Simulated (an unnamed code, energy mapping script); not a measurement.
## CrTe in the zinc-blende structure: J from the energies of magnetic orders

Wanted: the magnetic order of CrTe in the zinc-blende structure, its couplings and an estimate of its ordering temperature, by PBE+U with a computed U.

Program: the unnamed code. Level of theory: PBE with U on Cr d by linear response, ortho-atomic projectors; plane waves, U on orthogonalised atomic orbitals unless named otherwise, collinear spin, no spin–orbit coupling. Results are calculated unless marked as measured.

### 1. Starting point

The structure is cubic, space group F-43m (No. 216). Conventional cell: a = 6.374 Å, b = 6.374 Å, c = 6.374 Å, α = 90.00°, β = 90.00°, γ = 90.00°. Nearest to Cr lie 4 Te at 2.76 Å. Nearest to Te lie 4 Cr at 2.76 Å. zincblende prototype, lattice guessed from radii. Farther neighbours and most contacts between anions are not listed.

This cell was built for the study (zincblende prototype, lattice guessed from radii), not taken from an experiment; the compound need not form in this structure.

The cell was relaxed beforehand in the unnamed code under PBE with U = 3.5 eV on Cr d, ortho-atomic projectors, from parallel moments.

With a computed U no number in the result is fitted to experiment, though U carries the errors of its own one-shot run.

### 2. The Hubbard U from the response of the shell

A small shift of the shell's potential moves charge, once with all else frozen (χ₀) and once with the crystal screening it (χ); U is the difference of their inverses, taken as matrices. The response is summed over a mesh of wavevectors, so that a shifted site feels less of its own images.

input.yaml reads:

```yaml
crystal:
  lattice:
    - [0.0, -3.18706341, -3.18706341]
    - [-3.18706341, 0.0, -3.18706341]
    - [3.18706341, 3.18706341, -6.37412682]
  atoms:
    - { symbol: Cr, position: [0.5, 0.5, 0.5], spin: 3.0 }
    - { symbol: Cr, position: [0.0, 0.0, 0.0], spin: -3.0 }
    - { symbol: Te, position: [0.125, 0.125, 0.625] }
    - { symbol: Te, position: [0.625, 0.625, 0.125] }
magnetization:
  spin_polarized: true
kpoints:
  mp_grid: { grid: [8, 8, 8] }
hamiltonian:
  xc: pbe
  hubbard:
    sites: [{ species: Cr, l: d, u_eff: linear-response }]
    projectors: ortho-atomic
    lr: { qmesh: [2, 2, 2], qmesh_shift: [0.5, 0.5, 0.5] }
scf:
  occupations: { method: fermi_dirac, width: 0.05 }
output:
  eigenvalues: true
```

Launch:

```console
> dft run input.yaml --threads 4 --pin off --max-ram 8192MiB --backend cpu --events-out ev --progress --plain --runs-dir out
```

Numbers of over 12 decimals in the logs are rounded to 6 here.

The program printed:

```text
Engine: dft, x86_64-unknown-linux-gnu
Pseudopotentials: kind: paw
Pseudopotential: Cr, paw, valence charge 14, recommended cutoff 420 eV (normal), Cr.paw
Pseudopotential: Te, paw, valence charge 16, recommended cutoff 420 eV (normal), Te.paw
Functional definition: PBE
  parameter kappa = 0.804
  parameter beta = 0.066725
  exchange = pbe_x(kappa = kappa, mu = beta*pi^2/3)
  correlation = pbe_c(beta = beta)
davidson cushion auto → off  (block headroom 10 ≥ Hubbard manifold empty extent 5; pin scf.eigensolver.cushion to override)
LR-U cycle 1: input U_eff = [0.000, 0.000] eV
Crystal: 4 atoms, lattice volume = 129.489 Å³
Basis set: ecut = 420 eV, 2503 PW (Γ)
Bands: 40, of which v1, the nominal top of the filled ones, is band 30 counted from 1 (29 counted from 0)
Symmetry: 6 space group operations
Space group: R3m (ITA 160), of the structure as read, at distance tolerance 5.1e-5 Å
Magnetic group: BNS 160.68 (UNI 1298), of the structure as read, at distance tolerance 5.1e-5 Å
k-points: 65 of 512 (time reversal used)
Non-local potential: Cr, projectors of the file, l = 0: 3, l = 1: 2, l = 2: 3, l = 3: 1
Non-local potential: Te, projectors of the file, l = 0: 2, l = 1: 2, l = 2: 2, l = 3: 2
PAW form: soft (Blöchl's): semilocal exchange-correlation on the pseudo side does not see the compensation charge
PAW one-centre angular grid: Cr, 590 points (default); XC on 64 Gauss nodes
PAW one-centre angular grid: Te, 590 points (default); XC on 64 Gauss nodes
Initial density: superposition of atomic densities (chi_scale 0.1, normalization cell)
Starting moments: Σ|m| = 6 μB on 2 of 4 sites
Starting magnetic order: antiferromagnet; a translation exchanges its spin sublattices: spin-degenerate at every k-point
Initial wavefunctions: pseudopotential atomic-orbital guess
Functional: x = pbe(κ = 0.804, μ = 0.219515), c = pbe(β = 0.066725)
iter 1 solved again at ethr=1.52e-2 eV; its pass at ethr=1.00e-1 eV (dr2=9.10e0 eV) is discarded
SCF iter   1: F=—  HF=-20715.198748 eV  |F-HF|=—  |Δ(HF+E_count)|=         —  Δρ=4.00e-2 (↑4.00e-2 ↓4.00e-2)  dr2=9.30e0  dr2_m=3.15e-1  M=0.000 μB ∫|m|=7.203 μB  β_m=1.00  ethr=1.52e-2  ⟨swp⟩=2.7  Hψ=12646  notcnv=0
preconditioner: auto → Kerker (q_TF=auto, 2.400 Å⁻¹)  [metal: Δε(μ)=0.001 eV  Ē_g=6.705 eV  σ=0.050 eV  W_gap=0.00  n_scr=28 (ndim 8)  ℏωp=16.0 eV  f_vac=0.056  D(μ)=6.23/eV (n_scr^D=60)]
spin=Collinear: Kerker preconditioning applied to the charge; magnetization (m = ρ↑ − ρ↓) channel mixes plain (no charge-response kernel on spin).
SCF iter   2: F=—  HF=-20714.527785 eV  |F-HF|=—  |Δ(HF+E_count)|=   6.71e-1  Δρ=1.99e-2 (↑1.99e-2 ↓1.99e-2)  dr2=1.20e0  dr2_m=2.92e-1  M=0.000 μB ∫|m|=7.934 μB  β_m=1.00  ethr=1.52e-2  ⟨swp⟩=3.1  Hψ=5732  notcnv=0  defer=2
SCF iter   3: F=—  HF=-20714.300449 eV  |F-HF|=—  |Δ(HF+E_count)|=   2.27e-1  Δρ=1.01e-2 (↑1.01e-2 ↓1.01e-2)  dr2=2.06e-1  dr2_m=5.35e-2  M=0.000 μB ∫|m|=8.209 μB  β_m=1.00  ethr=2.00e-3  ⟨swp⟩=5.0  Hψ=6657  notcnv=0  defer=21
SCF iter   4: F=—  HF=-20714.328699 eV  |F-HF|=—  |Δ(HF+E_count)|=   2.82e-2  Δρ=5.50e-3 (↑5.50e-3 ↓5.50e-3)  dr2=1.35e-1  dr2_m=6.49e-3  M=0.000 μB ∫|m|=8.211 μB  β_m=0.30  ethr=3.44e-4  ⟨swp⟩=4.4  Hψ=7613  notcnv=0  defer=12
SCF iter   5: F=—  HF=-20714.396808 eV  |F-HF|=—  |Δ(HF+E_count)|=   6.81e-2  Δρ=3.93e-3 (↑3.93e-3 ↓3.93e-3)  dr2=7.08e-2  dr2_m=7.47e-3  M=0.000 μB ∫|m|=8.334 μB  β_m=1.00  ethr=2.26e-4  ⟨swp⟩=4.2  Hψ=6948  notcnv=0  defer=9
iter 6 solved again at ethr=3.82e-6 eV; its pass at ethr=1.18e-4 eV (dr2=2.29e-3 eV) is discarded
SCF iter   6: F=—  HF=-20714.420663 eV  |F-HF|=—  |Δ(HF+E_count)|=   2.39e-2  Δρ=5.12e-4 (↑5.12e-4 ↓5.12e-4)  dr2=2.17e-3  dr2_m=9.29e-5  M=0.000 μB ∫|m|=8.328 μB  β_m=1.00  ethr=3.82e-6  ⟨swp⟩=3.1  Hψ=11057  notcnv=0  defer=3
SCF iter   7: F=—  HF=-20714.447806 eV  |F-HF|=—  |Δ(HF+E_count)|=   2.71e-2  Δρ=7.25e-4 (↑7.25e-4 ↓7.25e-4)  dr2=2.90e-3  dr2_m=2.82e-5  M=0.000 μB ∫|m|=8.334 μB  β_m=0.30  ethr=3.61e-6  ⟨swp⟩=3.1  Hψ=5308  notcnv=0  defer=3
Mixer restart at iter 7: flushing history
spin-set hold released at iteration 7 (site moments contracting): the magnetisation degrees of freedom join the quasi-Newton model from the next iteration; the mixer history was flushed
[...]
SCF 1 converged in 19 iterations: F = -20714.474929 eV  dr2 = 4.73e-12
[...]
LR-U reference ψ shed before the perturbed-orbit SCFs — 0.20 GiB of wavefunction and exchange-operator storage released
NSCF: frozen V_eff on 65 k-points
NSCF: frozen V_eff on 1024 k-points
DFPT response loops at q = (0.25, -0.25, 0.25) (fractional): preconditioner auto → Kerker (q_TF=auto, 2.400 Å⁻¹) (partly filled bands, converged f_vac=0.107); β = 1.00, the filter's whole step (`scf.mixing.beta` (0.30) is not read by the response loops under this deck's `scf.mixing.preconditioner`; to damp them name `kerker` or `kerker_dos`, under which they read `scf.mixing.beta`, and type it under 1.00, their step now; both keys bind the ground state too); Broyden in place of MSR1
NSCF: frozen V_eff on 576 k-points
DFPT response loops at q = (0.25, 0.25, 0.25) (fractional): mixed as the last ones told, above
NSCF: frozen V_eff on 576 k-points
DFPT response loops at q = (0.25, 0.25, -0.25) (fractional): mixed as the last ones told, above
LR-U cycle 1: largest |computed − input| of the U and V asked for = 4.5043 eV
LR-U result after 1 cycle(s), on the 2×2×2 q mesh at shift [0.5, 0.5, 0.5]:
  orbit [0]: n₀ = 4.8378, χ₀ = -1.2796 eV⁻¹, χ = -0.1893 eV⁻¹, U = 4.504 eV, projected Ū = 4.504 eV over the magnetic orbit of site 0 (written back: yes)
  orbit [1]: n₀ = 4.8378, χ₀ = -1.2796 eV⁻¹, χ = -0.1893 eV⁻¹, U = 4.504 eV, projected Ū = 4.504 eV over the magnetic orbit of site 0 (written back: yes)
  q = [0.2500, 0.2500, 0.2500], weight 0.2500: sites [0] shifted on 288 pairs of k-points with 40 bands, 12 passes, the loops' stops and last bands leave some 9.1e-5 eV⁻¹ in χ
  q = [0.2500, 0.2500, -0.2500], weight 0.2500: sites [0] shifted on 288 pairs of k-points with 40 bands, 12 passes, the loops' stops and last bands leave some 8.9e-5 eV⁻¹ in χ
  q = [0.2500, -0.2500, 0.2500], weight 0.5000: sites [0] shifted on 512 pairs of k-points with 40 bands, 11 passes, the loops' stops and last bands leave some 1.1e-4 eV⁻¹ in χ
[...]
spin=Collinear: Kerker preconditioning applied to the charge; magnetization (m = ρ↑ − ρ↓) channel mixes plain (no charge-response kernel on spin).
[...]
spin-set hold released at iteration 13 (site moments contracting): the magnetisation degrees of freedom join the quasi-Newton model from the next iteration; the mixer history was flushed
[...]
SCF 2 converged in 18 iterations: F = -20711.488995 eV  dr2 = 7.04e-8
SCF converged after 18 iterations
Magnetization: 0.0000 μB (30.0000 up, 30.0000 down)
Absolute magnetization: 9.6950 μB (∫|ρ↑−ρ↓|, with the PAW one-centre terms)
Spin contamination: 4.7500 ħ² per cell (⟨S²⟩ above its minimum at these occupations)
Per-site moments (μB) at R_I (Å): [(3.990419, 1.138532), (-3.990419, 1.138532), (-0.214400, 1.138532), (0.214400, 1.138532)]
Free energy (F): -20711.488995 eV
Harris-Foulkes:  -20711.488995 eV  (|F-HF|=1.21e-8)
Internal energy: -20711.460316 eV  (E = F + TS)
E sigma→0 (E₀):  -20711.474655 eV
Entropy (-TS):   -0.028679 eV (-7.170 meV/atom)
Fermi energy:    6.254174 eV
--- Per-component energies (eV) ---
  E_band       = -1197.376056
  E_kinetic    = 1044.549695
  E_local      = -7175.499348  (includes V_loc(G=0)·N_el)
  E_nonlocal   = -444.258443
  E_hartree    = 3606.221756
  E_xc         = -521.306250
  E_vxc        = -555.523825  (∫ρ·V_xc dr)
  E_hubbard    = 2.133158  (on-site DFT+U / exact-exchange correction)
  E_vhub       = -17.605585  (the Hubbard potential's part of the band-sum identity)
  E_paw        = -11730.072365  (= ΣΔE_a)
  E_vpaw       = -1261.487564  (= ΣTr[D̂ρ^β])
  E_aug_tail   = 0.000362  (compensation charges beyond the density's cutoff)
  E_ewald      = -5493.228880
  E_smearing   = -0.028679  (= −TS)
  E_closure    = -0.000000  (closes the sum)
  Σ components = -20711.488995   (vs F -20711.488995, Δ=0.00e0)
--- Band table (eV; the first three rows and the last of 130) ---
  k-point 0 ↑: bands = [... 26 lower, 5.4082, 5.4082, 6.8452, 7.4729, 7.4729, 8.8410, 10.1656, 11.3157, ... 6 higher]
  k-point 1 ↑: bands = [... 26 lower, 5.4072, 5.4072, 6.6949, 7.4665, 7.4665, 9.0005, 10.2030, 11.3361, ... 6 higher]
  k-point 2 ↑: bands = [... 26 lower, 5.4049, 5.4049, 6.3781, 7.4512, 7.4512, 9.3252, 10.3213, 11.3851, ... 6 higher]
  k-point 64 ↓: bands = [... 26 lower, 4.1783, 4.6410, 5.4709, 5.5182, 5.8368, 9.9712, 10.7938, 10.9976, ... 6 higher]
Occupation matrices written to <dir>
```

Run time: 15 min. Hardware: 4 threads of Intel Xeon at 2.70GHz, shared host; peak memory 5.8 GiB.

In the SCF lines HF is the Harris–Foulkes energy and dr2 the Hartree energy of the density residual, in eV; the loop may stop once dr2 is under the threshold and the program's other checks hold. Hψ counts applications of the Hamiltonian.

Bare and screened response, and U:

| site | electrons | χ₀ (1/eV) | χ (1/eV) | U (eV) |
| --- | --- | --- | --- | --- |
| Cr1 | 4.838 | -1.280 | -0.1893 | 4.50 |
| Cr2 | 4.838 | -1.280 | -0.1893 | 4.50 |

For Cr1 the on-site elements alone give 1/χ₀ − 1/χ = 4.50 eV, the inverses of the full matrices 4.50 eV, and the program reports 4.50 eV. The state, moments and gap printed next belong to the closing SCF at this U.

The mean over each element's sites is typed into the runs below, where the first set of runs used U = 3.5 eV on Cr d, ortho-atomic projectors.

### 3. Seed run in the crystal's own cell

A corrected shell can settle in several orbital fillings. One parallel run, with an occupation width a fifth wider than the orders use, therefore is to supply the occupation matrices. All orders start from them.

input.yaml reads:

```yaml
crystal:
  lattice:
    - [0.0, 3.18706341, 3.18706341]
    - [3.18706341, 0.0, 3.18706341]
    - [3.18706341, 3.18706341, 0.0]
  atoms:
    - { symbol: Cr, position: [0.0, 0.0, 0.0], spin: 3.0 }
    - { symbol: Te, position: [0.25, 0.25, 0.25] }
magnetization:
  spin_polarized: true
kpoints:
  mp_grid: { grid: [10, 10, 10] }
hamiltonian:
  xc: pbe
  hubbard:
    sites: [{ species: Cr, l: d, u_eff: 4.5 }]
    projectors: ortho-atomic
scf:
  occupations: { method: fermi_dirac, width: 0.06 }
output:
  eigenvalues: true
```

The program printed:

```text
[...]
Crystal: 2 atoms, lattice volume = 64.744 Å³
Basis set: ecut = 420 eV, 1243 PW (Γ)
Bands: 21, of which v1, the nominal top of the filled ones, is band 15 counted from 1 (14 counted from 0)
Symmetry: 24 space group operations
[...]
k-points: 47 of 1000 (time reversal used)
[...]
Starting moments: Σ|m| = 3 μB on 1 of 2 sites
[...]
SCF iter   1: F=—  HF=-10355.286279 eV  |F-HF|=—  |Δ(HF+E_count)|=         —  Δρ=4.41e-2 (↑2.10e-2 ↓4.41e-2)  dr2=2.57e0  dr2_m=2.83e-1  M=4.000 μB ∫|m|=4.269 μB  β_m=1.00  ethr=3.10e-3  ⟨swp⟩=5.8  Hψ=9466  notcnv=0
[...]
SCF iter  12: F=—  HF=-10355.965105 eV  |F-HF|=—  |Δ(HF+E_count)|=   1.06e-3  Δρ=1.25e-4 (↑1.25e-4 ↓2.15e-5)  dr2=1.10e-5  dr2_m=2.77e-6  M=4.000 μB ∫|m|=4.973 μB  β_m=0.30  ethr=4.05e-8  ⟨swp⟩=2.1  Hψ=3270  notcnv=0  defer=86
[...]
spin-set hold released at iteration 12 (settled: charge residual and site-moment steps within their bounds): the magnetisation degrees of freedom join the quasi-Newton model from the next iteration; the mixer history was flushed
SCF iter  13: F=—  HF=-10355.965698 eV  |F-HF|=—  |Δ(HF+E_count)|=   5.93e-4  Δρ=1.72e-4 (↑1.72e-4 ↓3.28e-5)  dr2=1.97e-5  dr2_m=5.91e-6  M=4.000 μB ∫|m|=4.974 μB  β_m=0.65  ethr=3.66e-8  ⟨swp⟩=2.0  Hψ=2553  notcnv=0  defer=86
[...]
SCF iter  17: F=-10355.966308 eV  HF=-10355.966308 eV  |F-HF|=8.78e-9  |Δ(HF+E_count)|=   7.60e-8  Δρ=4.05e-6 (↑4.05e-6 ↓3.42e-6)  dr2=3.12e-8  dr2_m=7.42e-10  M=4.000 μB ∫|m|=4.978 μB  ethr=3.33e-10  ⟨swp⟩=5.7  Hψ=5971  notcnv=0
SCF 1 converged in 17 iterations: F = -10355.966308 eV  dr2 = 3.12e-8
[...]
the search or the solves at the SCF's close seem to have found levels that the self-consistency loop had missed (the run counts 1). By its estimate they hold under 1e-12 electrons; where the run keeps them, the occupations were computed again with them
SCF converged after 17 iterations
Magnetization: 4.0000 μB (17.0000 up, 13.0000 down)
Absolute magnetization: 4.9823 μB (∫|ρ↑−ρ↓|, with the PAW one-centre terms)
[...]
Per-site moments (μB) at R_I (Å): [(3.988537, 1.138532), (-0.341412, 1.138532)]
Free energy (F): -10355.966308 eV
[...]
Internal energy: -10355.954689 eV  (E = F + TS)
E sigma→0 (E₀):  -10355.960499 eV
Entropy (-TS):   -0.011619 eV (-5.809 meV/atom)
Fermi energy:    6.346784 eV
[...]
--- Band table (eV; the first three rows and the last of 94) ---
  k-point 0 ↑: bands = [... 11 lower, 3.0088, 3.0088, 3.8460, 3.8460, 8.1191, 8.1191, 8.1191, 8.5308, ... 2 higher]
  k-point 1 ↑: bands = [... 11 lower, 3.0293, 3.0293, 3.8431, 3.8431, 7.3349, 7.9942, 7.9942, 9.1544, ... 2 higher]
  k-point 2 ↑: bands = [... 11 lower, 3.0748, 3.0748, 3.8506, 3.8506, 6.3350, 7.6936, 7.6936, 9.6311, ... 2 higher]
  k-point 46 ↓: bands = [... 11 lower, 4.0381, 4.4659, 10.0102, 10.9525, 11.5524, 11.5980, 12.1343, 13.1746, ... 2 higher]
Occupation matrices written to <dir>
```

Wall time 9 s (4 threads); peak memory 0.51 GiB; 29 s of CPU time.

This step gave:

```
final state                       : ferromagnetic
electrons in the corrected shells : 4.868 e
largest moment                    : 3.989 μB
```

### 4. Parallel start in cell A (4 atoms)

Each cell gets its own parallel run on the same mesh, so that most of the mesh error cancels in the differences.

input.yaml reads:

```yaml
crystal:
  lattice:
    - [0.0, -3.18706341, -3.18706341]
    - [-3.18706341, 0.0, -3.18706341]
    - [3.18706341, 3.18706341, -6.37412682]
  atoms:
    - { symbol: Cr, position: [0.5, 0.5, 0.5], spin: 3.0 }
    - { symbol: Cr, position: [0.0, 0.0, 0.0], spin: 3.0 }
    - { symbol: Te, position: [0.125, 0.125, 0.625] }
    - { symbol: Te, position: [0.625, 0.625, 0.125] }
magnetization:
  spin_polarized: true
kpoints:
  mp_grid: { grid: [9, 9, 9] }
hamiltonian:
  xc: pbe
  hubbard:
    sites:
      - { species: Cr, l: d, u_eff: 4.5 }
      - { site: 0, l: d, u_eff: 4.5, starting_ns: [{ spin: up, occupation_matrix: cr1_major }, { spin: down, occupation_matrix: cr1_minor }] }
      - { site: 1, l: d, u_eff: 4.5, starting_ns: [{ spin: up, occupation_matrix: cr1_major }, { spin: down, occupation_matrix: cr1_minor }] }
    projectors: ortho-atomic
    occupation_matrices:
      cr1_major:
        matrix:
          - [0.977, 0.0, 0.0, 0.0, 0.0]
          - [0.0, 0.908, 0.0, 0.0, 0.0]
          - [0.0, 0.0, 0.908, 0.0, 0.0]
          - [0.0, 0.0, 0.0, 0.977, 0.0]
          - [0.0, 0.0, 0.0, 0.0, 0.908]
      cr1_minor:
        matrix:
          - [0.02, 0.0, 0.0, 0.0, 0.0]
          - [0.0, 0.05, 0.0, 0.0, 0.0]
          - [0.0, 0.0, 0.05, 0.0, 0.0]
          - [0.0, 0.0, 0.0, 0.02, 0.0]
          - [0.0, 0.0, 0.0, 0.0, 0.05]
scf:
  occupations: { method: fermi_dirac, width: 0.05 }
output:
  eigenvalues: true
```

The program printed:

```text
[...]
Crystal: 4 atoms, lattice volume = 129.489 Å³
Basis set: ecut = 420 eV, 2503 PW (Γ)
Bands: 40, of which v1, the nominal top of the filled ones, is band 30 counted from 1 (29 counted from 0)
Symmetry: 12 space group operations
[...]
k-points: 85 of 729 (time reversal used)
[...]
Starting moments: Σ|m| = 6 μB on 2 of 4 sites
[...]
SCF iter   1: F=—  HF=-20711.246431 eV  |F-HF|=—  |Δ(HF+E_count)|=         —  Δρ=4.53e-2 (↑1.85e-2 ↓4.53e-2)  dr2=4.16e0  dr2_m=7.34e-1  M=8.000 μB ∫|m|=8.778 μB  β_m=1.00  ethr=3.10e-3  ⟨swp⟩=6.6  Hψ=26819  notcnv=0
[...]
SCF iter  15: F=-20711.928423 eV  HF=-20711.928423 eV  |F-HF|=8.95e-10  |Δ(HF+E_count)|=   1.80e-7  Δρ=6.19e-6 (↑6.19e-6 ↓2.43e-6)  dr2=7.56e-8  dr2_m=7.58e-9  M=8.000 μB ∫|m|=9.956 μB  ethr=1.67e-10  ⟨swp⟩=7.1  Hψ=20628  notcnv=0
SCF 1 converged in 15 iterations: F = -20711.928423 eV  dr2 = 7.56e-8
[...]
SCF converged after 15 iterations
Magnetization: 8.0000 μB (34.0000 up, 26.0000 down)
Absolute magnetization: 9.9641 μB (∫|ρ↑−ρ↓|, with the PAW one-centre terms)
[...]
Per-site moments (μB) at R_I (Å): [(3.988280, 1.138532), (3.988280, 1.138532), (-0.341229, 1.138532), (-0.341229, 1.138532)]
Free energy (F): -20711.928423 eV
[...]
Internal energy: -20711.912613 eV  (E = F + TS)
E sigma→0 (E₀):  -20711.920518 eV
Entropy (-TS):   -0.015810 eV (-3.953 meV/atom)
Fermi energy:    6.362040 eV
[...]
--- Specified on-site occupations, and those of the state reported ---
  electrons in the specified blocks: 9.7360 specified, 9.7358 found
  site 0 (l=d) ↑: largest change of an orbital's occupation 0.0012; electrons 4.6780 specified, 4.6767 found; spectral distance 0.0018
[...]
site 0 (l=d) ↓: largest change of an orbital's occupation 0.0005; electrons 0.1900 specified, 0.1912 found; spectral distance 0.0008
[...]
--- Band table (eV; the first three rows and the last of 170) ---
  k-point 0 ↑: bands = [... 26 lower, 3.8430, 3.8430, 4.0120, 4.0120, 4.5031, 6.9739, 6.9739, 8.1184, ... 6 higher]
  k-point 1 ↑: bands = [... 26 lower, 3.8418, 3.8418, 3.9991, 3.9991, 4.5828, 7.0072, 7.0072, 7.7592, ... 6 higher]
  k-point 2 ↑: bands = [... 26 lower, 3.8400, 3.8400, 3.9650, 3.9650, 4.8110, 7.1023, 7.1023, 7.2240, ... 6 higher]
  k-point 84 ↓: bands = [... 26 lower, 10.1596, 10.2247, 10.9376, 10.9814, 11.3109, 11.3214, 11.8739, 11.9104, ... 6 higher]
Occupation matrices written to <dir>
```

It took 43 s on 4 threads; peak memory 0.99 GiB.

Spin moment in the sphere by atom:

| atom | spin moment in the sphere (μB) |
| --- | --- |
| Cr1 | 3.99 |
| Cr2 | 3.99 |
| Te3 | -0.34 |
| Te4 | -0.34 |

The run ends ferromagnetic.

(Continued in part 2 of 3.)

[Logs and program files are shortened in this print: banners, set-up blocks, solver, clock and traceback lines can be left out without a mark of their own.]

[Logs are printed without paths, hosts, clocks, repeated set-up lines and the standing remarks that a program may print on its own settings, such as how far it seeks lower states.]

[Hosts, paths, dates, database ids (printed as entryN), source tags and the programs' standing remarks are cut or masked in the printed files.]

[Where a cell is said to come from a database of computed structures, the database is the Materials Project.]
